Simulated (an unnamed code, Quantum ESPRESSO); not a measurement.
# Cd(0001), 4 layers against a metal electrode, part 2 of 6

How does the Fermi level of Cd(0001), 4 layers move as charge is added against a counter-electrode?

Quantum ESPRESSO 7.5; plane-wave DFT, PBE, GBRV ultrasoft pseudopotentials; geometry by the unnamed code with PAW datasets.

So far. Step 2 (Geometry from the unnamed code): The relaxation lowers the energy by 2 meV an atom. Held were the atoms numbered 1 and 2; the forces quoted are those on the free ones.

## 3. Self-consistent run: charge -0.0231 e

ESM with bc3 puts vacuum below and a metal electrode at the cell's upper end, z = c/2, which holds the counter charge and sets the zero of potential. tot_charge counts missing electrons, so a negative value adds electrons. The energies and forces that the log prints for charged cells are not used here.

Level of this step: plane-wave DFT, PBE, GBRV ultrasoft pseudopotentials (Quantum ESPRESSO 7.5).

Input file q0.in:

```
&control
  prefix = 'q0'
  outdir = './out'
  pseudo_dir = './pseudo'
  calculation = 'scf'
  tprnfor = .true.
/
&system
  ibrav = 0
  nat = 4
  ntyp = 1
  ecutwfc = 40
  ecutrho = 200
  occupations = 'smearing'
  smearing = 'mv'
  degauss = 0.02
  assume_isolated = 'esm'
  esm_bc = 'bc3'
  tot_charge = -0.0231
/
&electrons
  conv_thr = 1e-08
  mixing_beta = 0.4
  electron_maxstep = 120
  mixing_mode = 'local-TF'
/
ATOMIC_SPECIES
  Cd  112.4140  cd_pbe_v1.uspp.F.UPF
CELL_PARAMETERS angstrom
  2.98000000001292 0.00000000000000 0.00000000000000
  1.49000000000646 2.58075570328881 0.00000000000000
  0.00000000000000 0.00000000000000 23.43042000000000
ATOMIC_POSITIONS crystal
  Cd  0.666666666667 0.666666666667 -0.119897299412
  Cd  0.000000000000 0.000000000000 0.000038237388
  Cd  0.666666666667 0.666666666667 0.124319361940
  Cd  -0.000000000000 0.000000000000 0.247935977336
K_POINTS automatic
  12 12 1 0 0 0
```

Command:

```
OMP_NUM_THREADS=1 mpirun -n 4 pw.x -nk 4 -in q0.in > q0.out
```

The program printed:

```text
Program PWSCF v.7.5 starts
[citation notice left out]

     Parallel version (MPI & OpenMP), running on       4 processor cores
     Number of MPI processes:                 4
     Threads/MPI process:                     1

     MPI processes distributed on     1 nodes
[...]
Current dimensions of program PWSCF are:
     Max number of different atomic species (ntypx) = 10
     Max number of k-points (npk) =  40000
     Max angular momentum in pseudopotentials (lmaxx) =  4
     Message from routine setup:
     using ibrav=0 with symmetry is DISCOURAGED, use correct ibrav instead

     K-points division:     npool     =       4
     Subspace diagonalization in iterative solution of the eigenvalue problem:
     a serial algorithm will be used

     G-vector sticks info
     --------------------
     sticks:   dense  smooth     PW     G-vecs:    dense   smooth      PW
     Sum         433     349    121                58075    41555    7589

     Using Slab Decomposition

     bravais-lattice index     =            0
     lattice parameter (alat)  =       5.6314  a.u.
     unit-cell volume          =    1216.0175 (a.u.)^3
     number of atoms/cell      =            4
     number of atomic types    =            1
     number of electrons       =        48.02
     number of Kohn-Sham states=           29
     kinetic-energy cutoff     =      40.0000  Ry
     charge density cutoff     =     200.0000  Ry
     scf convergence threshold =      1.0E-08
     mixing beta               =       0.4000
     number of iterations used =            8  local-TF  mixing
     Exchange-correlation= SLA  PW   PBE  PBE
                           (   1   4   3   4   0   0   0)

     Effective Screening Medium Method
     =================================
     Boundary Conditions: Vacuum-Slab-Metal
     total charge in unit cell        =  -0.0231
     grid points for fit at edges     =        4

     celldm(1)=   5.631384  celldm(2)=   0.000000  celldm(3)=   0.000000
     celldm(4)=   0.000000  celldm(5)=   0.000000  celldm(6)=   0.000000

     crystal axes: (cart. coord. in units of alat)
               a(1) = (   1.000000   0.000000   0.000000 )
               a(2) = (   0.500000   0.866025   0.000000 )
               a(3) = (   0.000000   0.000000   7.862557 )

     reciprocal axes: (cart. coord. in units 2 pi/alat)
               b(1) = (  1.000000 -0.577350  0.000000 )
               b(2) = (  0.000000  1.154701  0.000000 )
               b(3) = (  0.000000  0.000000  0.127185 )

     PseudoPot. # 1 for Cd read from file:
     ./pseudo/cd_pbe_v1.uspp.F.UPF
     Pseudo is Ultrasoft + core correction, Zval = 12.0
     Generated by new atomic code, or converted to UPF format
     Using radial grid of  889 points,  6 beta functions with:
                l(1) =   0
                l(2) =   0
                l(3) =   1
                l(4) =   1
                l(5) =   2
                l(6) =   2
     Q(r) pseudized with  6 coefficients,  rinner =    1.000   1.000   1.000
                                                       1.000   1.000

     atomic species   valence    mass     pseudopotential
     Cd               12.00   112.41400     Cd( 1.00)

      6 Sym. Ops. (no inversion) found

   Cartesian axes

     site n.     atom                  positions (alat units)
         1        Cd     tau(   1) = (   1.0000000   0.5773503  -0.9426994  )
         2        Cd     tau(   2) = (   0.0000000   0.0000000   0.0003006  )
         3        Cd     tau(   3) = (   1.0000000   0.5773503   0.9774681  )
         4        Cd     tau(   4) = (   0.0000000   0.0000000   1.9494108  )

     number of k points=    19  Marzari-Vanderbilt smearing, width (Ry)=  0.0200
                       cart. coord. in units 2pi/alat
        k(    1) = (   0.0000000   0.0000000   0.0000000), wk =   0.0138889
        k(    2) = (   0.0000000   0.0962250   0.0000000), wk =   0.0833333
        k(    3) = (   0.0000000   0.1924501   0.0000000), wk =   0.0833333
        k(    4) = (   0.0000000   0.2886751   0.0000000), wk =   0.0833333
        k(    5) = (   0.0000000   0.3849002   0.0000000), wk =   0.0833333
        k(    6) = (   0.0000000   0.4811252   0.0000000), wk =   0.0833333
        k(    7) = (   0.0000000  -0.5773503   0.0000000), wk =   0.0416667
        k(    8) = (   0.0833333   0.1443376   0.0000000), wk =   0.0833333
        k(    9) = (   0.0833333   0.2405626   0.0000000), wk =   0.1666667
        k(   10) = (   0.0833333   0.3367877   0.0000000), wk =   0.1666667
[...]
k(   19) = (   0.3333333  -0.5773503   0.0000000), wk =   0.0277778

     Dense  grid:    58075 G-vectors     FFT dimensions: (  25,  25, 200)

     Smooth grid:    41555 G-vectors     FFT dimensions: (  24,  24, 180)

     Check: negative core charge=   -0.000001

     Initial potential from superposition of free atoms

     starting charge      45.9998, renormalised to      48.0231

     negative rho (up, down):  9.082E-02 0.000E+00
     Starting wfcs are   36 randomized atomic wfcs

     Self-consistent Calculation

     iteration #  1     ecut=    40.00 Ry     beta= 0.40
     Davidson diagonalization with overlap
     c_bands:  1 eigenvalues not converged
     c_bands:  1 eigenvalues not converged
     ethr =  1.00E-02,  avg # of iterations =  6.5

     negative rho (up, down):  9.646E-02 0.000E+00

     total energy              =    -458.79526764 Ry
     estimated scf accuracy    <       1.67547231 Ry

     iteration #  2     ecut=    40.00 Ry     beta= 0.40
[...]
negative rho (up, down):  9.959E-02 0.000E+00

[...]
total energy              =    -458.87082421 Ry
     estimated scf accuracy    <       0.23119200 Ry

     iteration #  3     ecut=    40.00 Ry     beta= 0.40
[...]
c_bands:  1 eigenvalues not converged
     c_bands:  2 eigenvalues not converged
     c_bands:  2 eigenvalues not converged
[...]
negative rho (up, down):  1.165E-01 0.000E+00

[...]
total energy              =    -458.83651755 Ry
     estimated scf accuracy    <       0.15861586 Ry

     iteration #  4     ecut=    40.00 Ry     beta= 0.40
[...]
c_bands:  1 eigenvalues not converged
[...]
negative rho (up, down):  1.096E-01 0.000E+00

[...]
total energy              =    -458.89097557 Ry
     estimated scf accuracy    <       0.00459945 Ry

     iteration #  8     ecut=    40.00 Ry     beta= 0.40
[...]
c_bands:  1 eigenvalues not converged
[...]
negative rho (up, down):  1.098E-01 0.000E+00

[...]
total energy              =    -458.89515842 Ry
     estimated scf accuracy    <       0.00196571 Ry

     iteration #  9     ecut=    40.00 Ry     beta= 0.40
[...]
c_bands:  1 eigenvalues not converged
[...]
negative rho (up, down):  1.099E-01 0.000E+00

[...]
total energy              =    -458.89618906 Ry
     estimated scf accuracy    <       0.00208450 Ry

     iteration # 10     ecut=    40.00 Ry     beta= 0.40
[...]
negative rho (up, down):  1.098E-01 0.000E+00

[...]
total energy              =    -458.89663470 Ry
     estimated scf accuracy    <       0.00204835 Ry

     iteration # 11     ecut=    40.00 Ry     beta= 0.40
[...]
negative rho (up, down):  1.056E-01 0.000E+00

[...]
total energy              =    -458.89451647 Ry
     estimated scf accuracy    <       0.00288311 Ry

     iteration # 12     ecut=    40.00 Ry     beta= 0.40
[...]
negative rho (up, down):  1.015E-01 0.000E+00

[...]
total energy              =    -458.89279112 Ry
     estimated scf accuracy    <       0.00291631 Ry

     iteration # 13     ecut=    40.00 Ry     beta= 0.40
[...]
c_bands:  1 eigenvalues not converged
[...]
negative rho (up, down):  9.622E-02 0.000E+00

[...]
total energy              =    -458.89336304 Ry
     estimated scf accuracy    <       0.00159904 Ry

     iteration # 14     ecut=    40.00 Ry     beta= 0.40
[...]
c_bands:  1 eigenvalues not converged
[...]
negative rho (up, down):  8.909E-02 0.000E+00

[...]
total energy              =    -458.89334348 Ry
     estimated scf accuracy    <       0.00148058 Ry

[...]
iteration # 23     ecut=    40.00 Ry     beta= 0.40
[...]
negative rho (up, down):  8.879E-02 0.000E+00

[...]
total energy              =    -458.88872718 Ry
     estimated scf accuracy    <       0.00000197 Ry

     iteration # 24     ecut=    40.00 Ry     beta= 0.40
[...]
negative rho (up, down):  8.883E-02 0.000E+00

[...]
total energy              =    -458.88888916 Ry
     estimated scf accuracy    <       0.00000100 Ry

     iteration # 25     ecut=    40.00 Ry     beta= 0.40
[...]
negative rho (up, down):  8.881E-02 0.000E+00

[...]
total energy              =    -458.88885752 Ry
     estimated scf accuracy    <       0.00000040 Ry

     iteration # 26     ecut=    40.00 Ry     beta= 0.40
[...]
negative rho (up, down):  8.881E-02 0.000E+00

[...]
total energy              =    -458.88886981 Ry
     estimated scf accuracy    <       0.00000010 Ry

     iteration # 27     ecut=    40.00 Ry     beta= 0.40
[...]
negative rho (up, down):  8.883E-02 0.000E+00

[...]
total energy              =    -458.88886766 Ry
     estimated scf accuracy    <       0.00000014 Ry

     iteration # 28     ecut=    40.00 Ry     beta= 0.40
[...]
negative rho (up, down):  8.883E-02 0.000E+00

[...]
total energy              =    -458.88887131 Ry
     estimated scf accuracy    <       0.00000003 Ry

     iteration # 29     ecut=    40.00 Ry     beta= 0.40
[...]
negative rho (up, down):  8.883E-02 0.000E+00

[...]
total energy              =    -458.88886763 Ry
     estimated scf accuracy    <       0.00000001 Ry

     iteration # 30     ecut=    40.00 Ry     beta= 0.40
[...]
negative rho (up, down):  8.884E-02 0.000E+00

[...]
End of self-consistent calculation

          k = 0.0000 0.0000 0.0000 (  5201 PWs)   bands (ev):

   -11.2651 -11.1827 -11.0922 -11.0654 -10.6821 -10.6821 -10.6458 -10.6458
   -10.5832 -10.5832 -10.5780 -10.5780 -10.1065 -10.1065 -10.0233 -10.0233
    -9.9390  -9.9390  -9.9179  -9.9179  -9.9090  -9.1050  -7.7057  -5.9565
    -3.6282  -1.3166   0.4964   1.4433   1.9416

          k = 0.0000 0.0962 0.0000 (  5205 PWs)   bands (ev):

   -11.1944 -11.1119 -11.0220 -10.9978 -10.7079 -10.6720 -10.6199 -10.6091
   -10.6033 -10.5841 -10.5218 -10.5163 -10.1722 -10.1244 -10.1155 -10.0360
   -10.0336 -10.0109  -9.9461  -9.9209  -9.7194  -8.9206  -7.5354  -5.8199
    -3.3920  -1.1359   0.6536   1.6031   2.1005

          k = 0.0000 0.1925 0.0000 (  5212 PWs)   bands (ev):

   -11.0767 -10.9972 -10.9096 -10.8901 -10.7521 -10.6988 -10.6273 -10.6055
   -10.4468 -10.4126 -10.3524 -10.3447 -10.3386 -10.2792 -10.2039 -10.1734
   -10.1671 -10.0684  -9.9659  -9.9309  -9.2183  -8.4052  -7.0404  -5.4021
    -2.7206  -0.6036   1.1241   2.0775   2.5787

          k = 0.0000 0.2887 0.0000 (  5218 PWs)   bands (ev):

   -11.1328 -11.0547 -10.9683 -10.9517 -10.7156 -10.7063 -10.5595 -10.5524
   -10.4008 -10.3388 -10.2939 -10.2616 -10.2524 -10.2150 -10.1707 -10.1233
   -10.0861 -10.0708  -9.9893  -9.9461  -8.3093  -7.5315  -6.2116  -4.6687
    -1.6943   0.2511   1.9013   2.8482   3.3611

          k = 0.0000 0.3849 0.0000 (  5172 PWs)   bands (ev):

   -11.2628 -11.1854 -11.1024 -11.0893 -10.8761 -10.8194 -10.6738 -10.5559
   -10.3420 -10.3001 -10.1942 -10.1832 -10.1363 -10.1031 -10.0464  -9.9741
    -9.9158  -9.8866  -9.8302  -9.8273  -6.9847  -6.2586  -5.0108  -3.5706
    -0.3995   1.3529   1.9674   2.6632   2.9539

          k = 0.0000 0.4811 0.0000 (  5192 PWs)   bands (ev):

   -11.3662 -11.2891 -11.2083 -11.1947 -11.0086 -10.9302 -10.7700 -10.6443
   -10.3394 -10.2463 -10.2117 -10.0646 -10.0607  -9.9875  -9.9782  -9.9555
    -9.7217  -9.6915  -9.6315  -9.6296  -5.2860  -4.6111  -3.4623  -2.1954
    -0.5352   0.0533   0.8360   1.3945   2.2117

[...]
the Fermi energy is    -1.4099 ev

!    total energy              =    -458.88885554 Ry
     estimated scf accuracy    <          4.6E-09 Ry
     smearing contrib. (-TS)   =      -0.00017049 Ry
     internal energy E=F+TS    =    -458.88868504 Ry

     The total energy is F=E-TS. E is the sum of the following terms:
     one-electron contribution =  -33415.38937966 Ry
     hartree contribution      =   16733.63184868 Ry
     xc contribution           =    -157.43674458 Ry
     ewald contribution        =   16380.30559051 Ry

     convergence has been achieved in  30 iterations

     negative rho (up, down):  8.884E-02 0.000E+00

     Forces acting on atoms (cartesian axes, Ry/au):

     atom    1 type  1   force =     0.00000000    0.00000000   -0.00421023
     atom    2 type  1   force =     0.00000000    0.00000000    0.00376992
     atom    3 type  1   force =     0.00000000    0.00000000    0.00043308
     atom    4 type  1   force =    -0.00000000   -0.00000000    0.00017201

     Total force =     0.005671     Total SCF correction =     0.000298

[...]
=------------------------------------------------------------------------------=
   JOB DONE.
=------------------------------------------------------------------------------=
[...]
```

Read from the output:

* Fermi energy: -1.410 eV
* vacuum line at the lower end of the cell, over the Fermi level: 3.707 eV
* slope of the potential above: -0.5418 eV/Å
* vacuum line at the upper end of the cell, over the Fermi level: 1.411 eV

The potential energy, planar mean oscillates, so the rows of the table below give means over windows of 2.92 Å about each position, cut where the curve ends. Its maxima inside the range that stand out by 2 % of the span (Å: eV): -1.4: 1.10, 1.4: 1.42, 4.3: 1.42, 8.1: 3.15. Its minima: -2.8: -14.1, 0.0: -14.2, 2.9: -14.1, 5.9: -14.0.

Electrostatic potential energy of an electron; zero at the Fermi level. The potential energy, planar mean by z; means over each step:

```
 z (Å)  potential energy, planar mean (eV)
-10.26                                3.71
 -7.34                                3.70
 -4.42                             -0.0743
 -1.50                               -6.24
  1.42                               -5.68
  4.34                               -5.72
  7.26                               -1.23
 10.18                                2.25
```

The run needed 30 iterations to bring the estimated error under 1e-08 Ry.

Inside the slab this potential holds the local part of the pseudopotentials, which can be repulsive at the nuclei; only its value in the vacuum has a meaning of its own.

Gauss's law asks for a slope of 180.95 q/A = -0.544 eV/Å in the gap; the run gives -0.542.

## 4. Self-consistent run: charge -0.0115 e

The charge is stepped; where the run before has converged, its density is the start.

q1.in is the input of step 3 with these lines changed:

```diff
@@ -1,3 +1,3 @@
 &control
-  prefix = 'q0'
+  prefix = 'q1'
   outdir = './out'
@@ -18,3 +18,3 @@
   esm_bc = 'bc3'
-  tot_charge = -0.0231
+  tot_charge = -0.0115
 /
@@ -25,2 +25,3 @@
   mixing_mode = 'local-TF'
+  startingpot = 'file'
 /
```

Command:

```
cp -r out/q0.save out/q1.save
OMP_NUM_THREADS=1 mpirun -n 4 pw.x -nk 4 -in q1.in > q1.out
```

The program printed:

```text
[banner, memory and clock lines left out]
Program PWSCF v.7.5 starts
[...]
Message from routine setup:
[...]
number of electrons       =        48.01
     number of Kohn-Sham states=           29
     kinetic-energy cutoff     =      40.0000  Ry
     charge density cutoff     =     200.0000  Ry
[...]
number of k points=    19  Marzari-Vanderbilt smearing, width (Ry)=  0.0200
[...]
Dense  grid:    58075 G-vectors     FFT dimensions: (  25,  25, 200)
[...]
The initial density is read from file :
[...]
negative rho (up, down):  8.882E-02 0.000E+00
     Starting wfcs are   36 randomized atomic wfcs
[...]
negative rho (up, down):  8.896E-02 0.000E+00
[...]
estimated scf accuracy    <       0.17470315 Ry
[...]
negative rho (up, down):  8.932E-02 0.000E+00
[...]
estimated scf accuracy    <       0.08978604 Ry
[...]
negative rho (up, down):  8.867E-02 0.000E+00
[...]
estimated scf accuracy    <       0.00171511 Ry
[...]
negative rho (up, down):  8.839E-02 0.000E+00
[...]
estimated scf accuracy    <       0.00277664 Ry
[...]
negative rho (up, down):  8.842E-02 0.000E+00
[...]
estimated scf accuracy    <       0.00103434 Ry
[...]
negative rho (up, down):  8.853E-02 0.000E+00
[...]
estimated scf accuracy    <       0.00076488 Ry
[...]
negative rho (up, down):  8.863E-02 0.000E+00
[...]
estimated scf accuracy    <       0.00077504 Ry
[...]
negative rho (up, down):  8.851E-02 0.000E+00
[...]
estimated scf accuracy    <       0.00010355 Ry
[...]
negative rho (up, down):  8.848E-02 0.000E+00
[...]
estimated scf accuracy    <       0.00005723 Ry
[...]
negative rho (up, down):  8.854E-02 0.000E+00
[...]
estimated scf accuracy    <       0.00005296 Ry
[...]
negative rho (up, down):  8.879E-02 0.000E+00
[...]
estimated scf accuracy    <       0.00001607 Ry
[...]
negative rho (up, down):  8.871E-02 0.000E+00
[...]
estimated scf accuracy    <       0.00001712 Ry
[...]
negative rho (up, down):  8.866E-02 0.000E+00
[...]
estimated scf accuracy    <       0.00000945 Ry
[...]
negative rho (up, down):  8.886E-02 0.000E+00
[...]
estimated scf accuracy    <       0.00000429 Ry
[...]
negative rho (up, down):  8.881E-02 0.000E+00
[...]
estimated scf accuracy    <       0.00000118 Ry
[...]
negative rho (up, down):  8.881E-02 0.000E+00
[...]
estimated scf accuracy    <       0.00000025 Ry
[...]
negative rho (up, down):  8.883E-02 0.000E+00
[...]
estimated scf accuracy    <       0.00000030 Ry
[...]
negative rho (up, down):  8.884E-02 0.000E+00
[...]
estimated scf accuracy    <       0.00000004 Ry
[...]
negative rho (up, down):  8.884E-02 0.000E+00
[...]
the Fermi energy is    -2.5333 ev
!    total energy              =    -458.88684532 Ry
     estimated scf accuracy    <          6.1E-09 Ry
     smearing contrib. (-TS)   =      -0.00014729 Ry
     internal energy E=F+TS    =    -458.88669803 Ry
[...]
one-electron contribution =  -33411.44683250 Ry
     hartree contribution      =   16729.68722026 Ry
     xc contribution           =    -157.43267630 Ry
     ewald contribution        =   16380.30559051 Ry
     convergence has been achieved in  19 iterations
     negative rho (up, down):  8.884E-02 0.000E+00
[...]
Total force =     0.005472     Total SCF correction =     0.000567
[...]
```

Numbers from this step:

| Item | Value |
| --- | --- |
| Fermi energy | -2.533 eV |
| vacuum line at the lower end of the cell, over the Fermi level | 3.712 eV |
| slope of the potential above | -0.2698 eV/Å |
| vacuum line at the upper end of the cell, over the Fermi level | 2.534 eV |

The electrode's potential over the Fermi level goes from 1.411 to 2.534 eV, the far face's from 3.707 to 3.712 eV.

(Continued in part 3 of 6.)

[Logs are printed without paths, hosts, clocks, repeated set-up lines and the standing remarks that a program may print on its own settings, such as how far it seeks lower states.]

[Hosts, paths, dates, database ids (printed as entryN), source tags and the programs' standing remarks are cut or masked in the printed files.]

[Maps of the electrostatic potential energy from the unnamed code leave out the sawtooth potential of an applied field or a dipole correction, so their vacuum need not be flat; planar profiles and work functions include it.]
